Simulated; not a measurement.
# Minibands of KF/MgSe superlattices, part 2 of 5

Wanted: band edges and complex bands along the stacking of KF/MgSe. The crystals are KF rock salt(001) and MgSe rock salt(001), on a common net of side 3.833 Å (+0.0 % and -1.6 % against typed lattice constants near PBE's). Layer spacings come from each crystal relaxed along the normal on that net, and the joins take the mean spacing. The stacks are then relaxed. The first steps treat the bulk crystals alone. LDA has lattice constants of its own, so the true strain differs.

LDA DFT, plane waves, PAW files (the session's first sound run).

So far, gap on path (eV): step 3 (band edges, strain 0.0001, crystal KF rock salt(001)) 5.81.

### 4. Relaxing along the normal, strain -0.0162, crystal MgSe rock salt(001)

System of this step: MgSe. The structure is tetragonal, space group I4/mmm (No. 139). The conventional cell has a = 3.833 Å, b = 3.833 Å, c = 5.573 Å, α = 90.00°, β = 90.00°, γ = 90.00°. Nearest to Se lie 6 Mg at 2.71 to 2.79 Å. Nearest to Mg lie 6 Se at 2.71 to 2.79 Å. Farther neighbours and most contacts between anions are not listed.

The crystal is held to the common net and relaxed along the normal.

input.yaml reads:

```yaml
crystal:
  lattice:
    - [3.833, 0.0, 0.0]
    - [0.0, 3.833, 0.0]
    - [0.0, 0.0, 5.5725235908]
  atoms:
    - { symbol: Se, position: [0.0, 0.0, 0.0] }
    - { symbol: Mg, position: [0.5, 0.5, 0.0] }
    - { symbol: Se, position: [0.5, 0.5, 0.5] }
    - { symbol: Mg, position: [0.0, 0.0, 0.5] }
kpoints:
  mp_grid: { grid: [6, 6, 4] }
scf:
  occupations: { method: fixed }
  max_iter: 120
hamiltonian:
  xc: lda
output: {}
relax:
  f_tol: 0.01
  max_steps: 40
  cell: { fix: [a, b, angles] }
```

Started as:

```sh
$ dft run input.yaml --threads 4 --pin off --max-ram 10240MiB --backend cpu --events-out ev --progress --plain --runs-dir out
```

Numbers of over 12 decimals in the logs are rounded to 6 here.

The log of the run:

```text
[...]
Crystal: 4 atoms, lattice volume = 81.871 Å³
Basis set: ecut = 420 eV, 1603 PW (Γ)
Bands: 32, of which v1, the nominal top of the filled ones, is band 26 counted from 1 (25 counted from 0)
Symmetry: 32 space group operations
[...]
k-points: 30 of 144
[...]
SCF iter   1: F=—  HF=-14574.859759 eV  |F-HF|=—  |Δ(HF+E_count)|=         —  Δρ=5.86e-3  dr2=1.07e-2  ethr=1.77e-3  ⟨swp⟩=4.8  Hψ=3404  notcnv=0  defer=116
[...]
SCF iter   7: F=-14574.849761 eV  HF=-14574.849761 eV  |F-HF|=6.48e-9  |Δ(HF+E_count)|=   1.01e-7  Δρ=1.97e-6  dr2=4.48e-9  ethr=1.92e-10  ⟨swp⟩=4.0  Hψ=3096  notcnv=0
SCF 1 converged in 7 iterations: F = -14574.849761 eV  dr2 = 4.48e-9
[...]
relax step   1: F+E_penalty+E_count = -14574.84976126 eV  Δ(F+E_penalty+E_count) = +0.000e0 eV  max|allowed force component| = 7.975e-30 eV/Å  Δτ_max = 0.0000 Å  P = -2.665 GPa  Ω = 81.871 Å³  fix = [a, b, alpha, beta, gamma]  reactions: a -1.947, b -1.947 GPa  (7 SCF iters, dr2 threshold 1.00e-7 eV, accepted)
Crystal: 4 atoms, lattice volume = 79.075 Å³
Basis set: ecut = 420 eV, 1529 PW (Γ)
[...]
SCF iter   5: F=-14574.890079 eV  HF=-14574.890079 eV  |F-HF|=1.37e-7  |Δ(HF+E_count)|=   1.40e-7  Δρ=1.17e-5  dr2=1.21e-7  ethr=7.69e-10  ⟨swp⟩=4.2  Hψ=3400  notcnv=0
SCF 2 converged in 5 iterations: F = -14574.890079 eV  dr2 = 1.21e-7
relax step   2: F+E_penalty+E_count = -14574.89007875 eV  Δ(F+E_penalty+E_count) = -4.032e-2 eV  max|allowed force component| = 1.454e-29 eV/Å  Δτ_max = 0.0000 Å  P = -0.604 GPa  Ω = 79.075 Å³  energy of the carried Pulay correction = +3.435e-4 eV  fix = [a, b, alpha, beta, gamma]  reactions: a -0.806, b -0.806 GPa  (5 SCF iters, dr2 threshold 4.00e-7 eV, accepted)
Crystal: 4 atoms, lattice volume = 78.932 Å³
[...]
SCF iter   4: F=-14574.890165 eV  HF=-14574.890165 eV  |F-HF|=1.39e-8  |Δ(HF+E_count)|=   3.92e-8  Δρ=4.07e-6  dr2=1.30e-8  ethr=1.93e-10  ⟨swp⟩=4.0  Hψ=3321  notcnv=0
SCF 3 converged in 4 iterations: F = -14574.890165 eV  dr2 = 1.30e-8
relax step   3: F+E_penalty+E_count = -14574.89016491 eV  Δ(F+E_penalty+E_count) = -8.616e-5 eV  max|allowed force component| = 2.860e-30 eV/Å  Δτ_max = 0.0000 Å  P = -0.479 GPa  Ω = 78.932 Å³  energy of the carried Pulay correction = +3.614e-4 eV  fix = [a, b, alpha, beta, gamma]  reactions: a -0.742, b -0.742 GPa  (4 SCF iters, dr2 threshold 1.00e-7 eV, accepted)
[...]
SCF iter   5: F=-14574.889800 eV  HF=-14574.889800 eV  |F-HF|=0.00e0  |Δ(HF+E_count)|=  5.46e-11  Δρ=1.07e-7  dr2=8.26e-12  ethr=1.00e-12  ⟨swp⟩=4.0  Hψ=3309  notcnv=0
SCF 4 converged in 5 iterations: F = -14574.889800 eV  dr2 = 8.26e-12
relax step   4: F+E_penalty+E_count = -14574.88980034 eV  Δ(F+E_penalty+E_count) = +3.646e-4 eV  max|allowed force component| = 6.903e-30 eV/Å  Δτ_max = 0.0000 Å  P = -0.479 GPa  Ω = 78.932 Å³  fix = [a, b, alpha, beta, gamma]  reactions: a -0.742, b -0.742 GPa  stress off target by 4.81e-2 GPa on what of the cell is left free  SCF on the basis re-selected at this cell (its energy is not comparable with the rows above)  (5 SCF iters)
[...]
SCF converged after 5 iterations
Free energy (F): -14574.889800 eV
[...]
Internal energy: -14574.889800 eV  (E = F + TS)
E sigma→0 (E₀):  -14574.889800 eV
Fermi energy:    7.858879 eV
[...]
--- Stress (GPa, compression-positive) ---
       -0.741908       0.000000       0.000000
        0.000000      -0.741908       0.000000
        0.000000       0.000000       0.048067
  P = ⅓ Tr σ = -0.4786 GPa (-4.786 kbar)
--- Relaxed structure (3 steps of the walk, 3 accepted, 1 SCFs on fresh bases) ---
[...]
cell:  # Å, volume = 78.9320 Å³
    - [3.833, 0, 0.0]
    - [0, 3.833, 0.0]
    - [0.0, 0.0, 5.372488]
  atoms:
    - { symbol: Se, position: [0, 0, 0.0] }
    - { symbol: Mg, position: [0.5, 0.5, 0.0] }
    - { symbol: Se, position: [0.5, 0.5, 0.5] }
    - { symbol: Mg, position: [0, 0, 0.5] }
```

It took 3.3 s on 4 threads of Arm Neoverse V1, shared host; peak memory 0.45 GiB; 12 s of CPU time.

Step by step:

| step | energy less that of the first step (eV) | largest force component (eV/Å) | pressure (GPa) | volume (Å³) |
| --- | --- | --- | --- | --- |
| 1 | 0.0000 | 0.0000 | -2.67 | 81.87 |
| 2 | -0.0403 | 0.0000 | -0.60 | 79.08 |
| 3 | -0.0404 | 0.0000 | -0.48 | 78.93 |
| 4* | -0.0400 | 0.0000 | -0.48 | 78.93 |

Relaxation steps marked * repeat the geometry before them on a plane-wave basis chosen anew for their cell, so energy and pressure can jump there.

The run keeps the 32 symmetry operations that it works with, so distortions that break them were not tested.

| conventional cell, symmetrised | before | after | change |
| --- | --- | --- | --- |
| a (Å) | 3.833 | 3.833 | +0.0 % |
| b (Å) | 3.833 | 3.833 | +0.0 % |
| c (Å) | 5.573 | 5.372 | -3.6 % |
| volume (Å³/atom) | 20.47 | 19.73 | -3.6 % |

Final coordinates:

```xyz
4
Lattice="3.8330 0.0000 0.0000 0.0000 3.8330 0.0000 0.0000 0.0000 5.3725" Properties=species:S:1:pos:R:3 pbc="T T T"
Se    0.0000    0.0000    0.0000
Mg    1.9165    1.9165    0.0000
Se    1.9165    1.9165    2.6862
Mg    0.0000    0.0000    2.6862
```

This step gave:

- free energy: -14574.8898 eV
- Fermi energy: 7.859 eV
- pressure: -0.4786 GPa

The cell shrank by 3.6 % in volume.

### 5. Band edges, strain -0.0162, crystal MgSe rock salt(001)

The band edges of the next crystal.

input.yaml reads:

```yaml
crystal:
  lattice:
    - [3.833, 0.0, 0.0]
    - [0.0, 3.833, 0.0]
    - [0.0, 0.0, 5.3724876669]
  atoms:
    - { symbol: Se, position: [0.0, 0.0, 0.0] }
    - { symbol: Mg, position: [0.5, 0.5, 0.0] }
    - { symbol: Se, position: [0.5, 0.5, 0.5] }
    - { symbol: Mg, position: [0.0, 0.0, 0.5] }
kpoints:
  mp_grid: { grid: [6, 6, 6] }
  band_path: { path: [VBM, CBM], npoints: 24 }
scf:
  occupations: { method: fixed }
  max_iter: 120
hamiltonian:
  xc: lda
output:
  eigenvalues: true
checkpoint:
  write: MgSe.run
  compress: false
  write_wavefunctions: false
```

The log of the run:

```text
[...]
Crystal: 4 atoms, lattice volume = 78.932 Å³
Basis set: ecut = 420 eV, 1529 PW (Γ)
Bands: 32, of which v1, the nominal top of the filled ones, is band 26 counted from 1 (25 counted from 0)
Symmetry: 32 space group operations
[...]
k-points: 40 of 216
[...]
SCF iter   1: F=—  HF=-14574.900428 eV  |F-HF|=—  |Δ(HF+E_count)|=         —  Δρ=6.08e-3  dr2=1.07e-2  ethr=1.77e-3  ⟨swp⟩=4.8  Hψ=4473  notcnv=0  defer=158
[...]
SCF iter   6: F=-14574.889984 eV  HF=-14574.889984 eV  |F-HF|=6.78e-8  |Δ(HF+E_count)|=   6.51e-8  Δρ=1.01e-5  dr2=8.84e-8  ethr=1.92e-10  ⟨swp⟩=8.0  Hψ=5304  notcnv=0
SCF 1 converged in 6 iterations: F = -14574.889984 eV  dr2 = 8.84e-8
[...]
SCF converged after 6 iterations
Free energy (F): -14574.889984 eV
[...]
Internal energy: -14574.889984 eV  (E = F + TS)
E sigma→0 (E₀):  -14574.889984 eV
Fermi energy:    7.858716 eV
[...]
--- Band table (eV; the first three rows and the last of 40) ---
  k-point 0: bands = [... 22 lower, 5.9626, 7.8119, 7.8587, 7.8587, 9.5187, 10.3932, 11.6540, 15.1880, ... 2 higher]
  k-point 1: bands = [... 22 lower, 6.0563, 7.1381, 7.6767, 7.6767, 9.8196, 11.1704, 11.7889, 14.7102, ... 2 higher]
  k-point 2: bands = [... 22 lower, 6.3282, 6.3282, 7.2412, 7.2412, 10.6733, 12.1906, 12.3406, 13.7285, ... 2 higher]
  k-point 39: bands = [... 22 lower, 4.4130, 4.4130, 5.1396, 5.1396, 12.4309, 12.4309, 14.8527, 14.8527, ... 2 higher]
```

Run time: 4.2 s. Hardware: 4 threads; peak memory 0.43 GiB.

Numbers from this step:

| Quantity | Value |
| --- | --- |
| free energy | -14574.8900 eV |
| gap on the k-mesh | 1.660 eV |
| gap on path | 1.660 eV, by band count; negative where bands overlap |

Levels at VBM (eV): -4.42, -1.90, -1.90, -0.05, 0.00, 0.00, 1.66, 2.53, 3.80, 7.33, 7.33, 7.42.

The searched edges give 1.66 eV, as on the mesh.

### 6. Relaxing the interfaces, stack KF 2 / MgSe 2, atomic layers of each crystal 2×2

System of this step: KF (2) / MgSe (2). The cell holds 8 atoms: 2 F, 2 K, 2 Se and 2 Mg. Cell: a = 3.833 Å, b = 3.833 Å, c = 10.451 Å, α = 90.0°, β = 90.0°, γ = 90.0°. Regions: 0: KF, 4 atoms (2 F and 2 K); 1: MgSe, 4 atoms (2 Se and 2 Mg). The structure's axis is c.

The stack is relaxed at a fixed cell, since the spacings at the joins were only estimated. The total length stays as laid.

input.yaml reads:

```yaml
crystal:
  lattice:
    - [3.833, 0.0, 0.0]
    - [0.0, 3.833, 0.0]
    - [0.0, 0.0, 10.4509202532]
  atoms:
    - { symbol: F, position: [0.0, 0.0, 0.0] }
    - { symbol: K, position: [0.5, 0.5, 0.0] }
    - { symbol: F, position: [0.5, 0.5, 0.2429658089] }
    - { symbol: K, position: [0.0, 0.0, 0.2429658089] }
    - { symbol: Se, position: [0.0, 0.0, 0.4929658089] }
    - { symbol: Mg, position: [0.5, 0.5, 0.4929658089] }
    - { symbol: Se, position: [0.5, 0.5, 0.75] }
    - { symbol: Mg, position: [0.0, 0.0, 0.75] }
kpoints:
  mp_grid: { grid: [6, 6, 2] }
scf:
  occupations: { method: fixed }
  max_iter: 120
hamiltonian:
  xc: lda
output:
  eigenvalues: false
  forces: true
relax:
  f_tol: 0.02
  max_steps: 40
```

The log of the run:

```text
settings of this run that can trade accuracy for cost: output.eigenvalues: false. Do not mix this run's numbers with those of runs without the same settings; the input reference describes each key
[...]
Crystal: 8 atoms, lattice volume = 153.544 Å³
Basis set: ecut = 420 eV, 3019 PW (Γ)
Bands: 51, of which v1, the nominal top of the filled ones, is band 42 counted from 1 (41 counted from 0)
Symmetry: 16 space group operations
[...]
k-points: 20 of 72
[...]
SCF iter   1: F=—  HF=-19159.171055 eV  |F-HF|=—  |Δ(HF+E_count)|=         —  Δρ=1.23e-2  dr2=1.71e-1  ethr=1.77e-3  ⟨swp⟩=4.8  Hψ=3325  notcnv=0  defer=133
[...]
SCF iter   6: F=-19159.119535 eV  HF=-19159.119536 eV  |F-HF|=9.08e-7  |Δ(HF+E_count)|=   9.23e-8  Δρ=1.97e-5  dr2=8.58e-7  ethr=1.19e-8  ⟨swp⟩=4.0  Hψ=3491  notcnv=0
SCF 1 converged in 6 iterations: F = -19159.119535 eV  dr2 = 8.58e-7
[...]
relax step   1: F+E_penalty+E_count = -19159.11953503 eV  Δ(F+E_penalty+E_count) = +0.000e0 eV  max|allowed force component| = 2.168e0 eV/Å  Δτ_max = 0.0000 Å  (6 SCF iters, dr2 threshold 1.00e-5 eV, accepted)
[...]
SCF iter   6: F=-19159.759185 eV  HF=-19159.759190 eV  |F-HF|=5.51e-6  |Δ(HF+E_count)|=   2.95e-5  Δρ=6.27e-5  dr2=9.75e-6  ethr=1.19e-7  ⟨swp⟩=2.9  Hψ=3398  notcnv=0
SCF 2 converged in 6 iterations: F = -19159.759185 eV  dr2 = 9.75e-6
relax step   2: F+E_penalty+E_count = -19159.75918470 eV  Δ(F+E_penalty+E_count) = -6.396e-1 eV  max|allowed force component| = 3.960e-1 eV/Å  Δτ_max = 0.1925 Å  (6 SCF iters, dr2 threshold 1.00e-4 eV, accepted)
SCF iter   1: F=—  HF=-19159.814177 eV  |F-HF|=—  |Δ(HF+E_count)|=         —  Δρ=6.88e-3  dr2=5.01e-2  ethr=8.84e-4  ⟨swp⟩=4.0  Hψ=1861  notcnv=0  defer=73
[...]
SCF iter   6: F=-19159.793717 eV  HF=-19159.793717 eV  |F-HF|=7.39e-7  |Δ(HF+E_count)|=   3.07e-6  Δρ=2.52e-5  dr2=9.63e-7  ethr=1.17e-8  ⟨swp⟩=4.0  Hψ=3038  notcnv=0
SCF 3 converged in 6 iterations: F = -19159.793717 eV  dr2 = 9.63e-7
relax step   3: F+E_penalty+E_count = -19159.79371654 eV  Δ(F+E_penalty+E_count) = -3.453e-2 eV  max|allowed force component| = 3.628e-1 eV/Å  Δτ_max = 0.0470 Å  (6 SCF iters, dr2 threshold 9.80e-6 eV, accepted)
[...]
relax step   4: F+E_penalty+E_count = -19159.85547676 eV  Δ(F+E_penalty+E_count) = -6.176e-2 eV  max|allowed force component| = 2.186e-1 eV/Å  Δτ_max = 0.0651 Å  (6 SCF iters, dr2 threshold 8.23e-6 eV, accepted)
[...]
relax step   5: F+E_penalty+E_count = -19159.86582162 eV  Δ(F+E_penalty+E_count) = -1.034e-2 eV  max|allowed force component| = 1.629e-1 eV/Å  Δτ_max = 0.0909 Å  (5 SCF iters, dr2 threshold 1.73e-5 eV, accepted)
[...]
relax step   6: F+E_penalty+E_count = -19159.87531845 eV  Δ(F+E_penalty+E_count) = -9.497e-3 eV  max|allowed force component| = 2.575e-2 eV/Å  Δτ_max = 0.0563 Å  (6 SCF iters, dr2 threshold 9.63e-6 eV, accepted)
SCF iter   1: F=—  HF=-19159.876108 eV  |F-HF|=—  |Δ(HF+E_count)|=         —  Δρ=9.77e-4  dr2=1.55e-3  ethr=2.21e-5  ⟨swp⟩=3.1  Hψ=1616  notcnv=0  defer=80
[...]
SCF iter   6: F=-19159.875594 eV  HF=-19159.875594 eV  |F-HF|=1.20e-8  |Δ(HF+E_count)|=   4.12e-9  Δρ=3.60e-6  dr2=1.77e-8  ethr=1.19e-10  ⟨swp⟩=4.0  Hψ=3117  notcnv=0
SCF 7 converged in 6 iterations: F = -19159.875594 eV  dr2 = 1.77e-8
relax step   7: F+E_penalty+E_count = -19159.87559395 eV  Δ(F+E_penalty+E_count) = -2.755e-4 eV  max|allowed force component| = 7.078e-3 eV/Å  Δτ_max = 0.0063 Å  (6 SCF iters, accepted)
SCF converged after 6 iterations
Free energy (F): -19159.875594 eV
[...]
Internal energy: -19159.875594 eV  (E = F + TS)
E sigma→0 (E₀):  -19159.875594 eV
Fermi energy:    6.607479 eV
[...]
--- Forces (eV/Å), atoms counted from 1 ---
  atom   1  F      0.00000000     0.00000000    -0.00222258
  atom   2  K      0.00000000     0.00000000     0.00266387
  atom   3  F      0.00000000     0.00000000     0.00222258
  atom   4  K      0.00000000     0.00000000    -0.00266387
  atom   5  Se     0.00000000     0.00000000    -0.00143181
  atom   6  Mg     0.00000000     0.00000000    -0.00707780
  atom   7  Se     0.00000000     0.00000000     0.00143181
  atom   8  Mg     0.00000000     0.00000000     0.00707780
  max |Σ_I F_I| component: 5.87e-21 eV/Å
--- Relaxed structure (7 steps of the walk, 7 accepted, 0 SCFs on fresh bases) ---
  F+E_penalty+E_count = -19159.87559395 eV   max|allowed force component| = 7.078e-3 eV/Å
  atoms:
    - { symbol: F, position: [0, 0, -0.025307] }
    - { symbol: K, position: [0.5, 0.5, 0.014009] }
    - { symbol: F, position: [0.5, 0.5, 0.268273] }
    - { symbol: K, position: [0, 0, 0.228956] }
    - { symbol: Se, position: [0, 0, 0.503466] }
    - { symbol: Mg, position: [0.5, 0.5, 0.479030] }
    - { symbol: Se, position: [0.5, 0.5, 0.739500] }
    - { symbol: Mg, position: [0, 0, 0.763935] }
[...]
```

Wall time 11 s (4 threads); peak memory 0.58 GiB; 43 s of CPU time.

The steps of the relaxation:

| step | energy less that of the first step (eV) | largest force component (eV/Å) |
| --- | --- | --- |
| 1 | 0.0000 | 2.1683 |
| 2 | -0.6396 | 0.3960 |
| 3 | -0.6742 | 0.3628 |
| 4 | -0.7359 | 0.2186 |
| 5 | -0.7463 | 0.1629 |
| 6 | -0.7558 | 0.0258 |
| 7 | -0.7561 | 0.0071 |

Forces are held to the 16 operations that the run works with; a distortion that breaks them can't arise in this run.

The atoms that moved most (Å):

| atom | dx | dy | dz | length |
| --- | --- | --- | --- | --- |
| F1 | 0.000 | 0.000 | -0.264 | 0.264 |
| F3 | 0.000 | 0.000 | 0.264 | 0.264 |
| K4 | 0.000 | 0.000 | -0.146 | 0.146 |
| K2 | 0.000 | 0.000 | 0.146 | 0.146 |
| Mg8 | 0.000 | 0.000 | 0.146 | 0.146 |
| Mg6 | 0.000 | 0.000 | -0.146 | 0.146 |
| Se5 | 0.000 | 0.000 | 0.110 | 0.110 |
| Se7 | 0.000 | 0.000 | -0.110 | 0.110 |

The relaxed structure:

```cif
data_structure
_symmetry_space_group_name_H-M 'P 1'
_symmetry_Int_Tables_number 1
_cell_length_a 3.8330
_cell_length_b 3.8330
_cell_length_c 10.4509
_cell_angle_alpha 90.000
_cell_angle_beta 90.000
_cell_angle_gamma 90.000
_cell_volume 153.54
loop_
_atom_site_label
_atom_site_type_symbol
_atom_site_fract_x
_atom_site_fract_y
_atom_site_fract_z
_atom_site_occupancy
F1 F 0.00000 0.00000 0.97469 1
K2 K 0.50000 0.50000 0.01401 1
F3 F 0.50000 0.50000 0.26827 1
K4 K 0.00000 0.00000 0.22896 1
Se5 Se 0.00000 0.00000 0.50347 1
Mg6 Mg 0.50000 0.50000 0.47903 1
Se7 Se 0.50000 0.50000 0.73950 1
Mg8 Mg 0.00000 0.00000 0.76394 1
```

This step gave:

```
free energy  : -19159.8756 eV
Fermi energy : 6.607 eV
```

The largest force component on a free atom ends at 0.0071 eV/Å.

(Part 2 of 5 ends here.)

[Logs are printed without paths, hosts, clocks, repeated set-up lines and the standing remarks that a program may print on its own settings, such as how far it seeks lower states.]

[Hosts, paths, dates, database ids (printed as entryN), source tags and the programs' standing remarks are cut or masked in the printed files.]
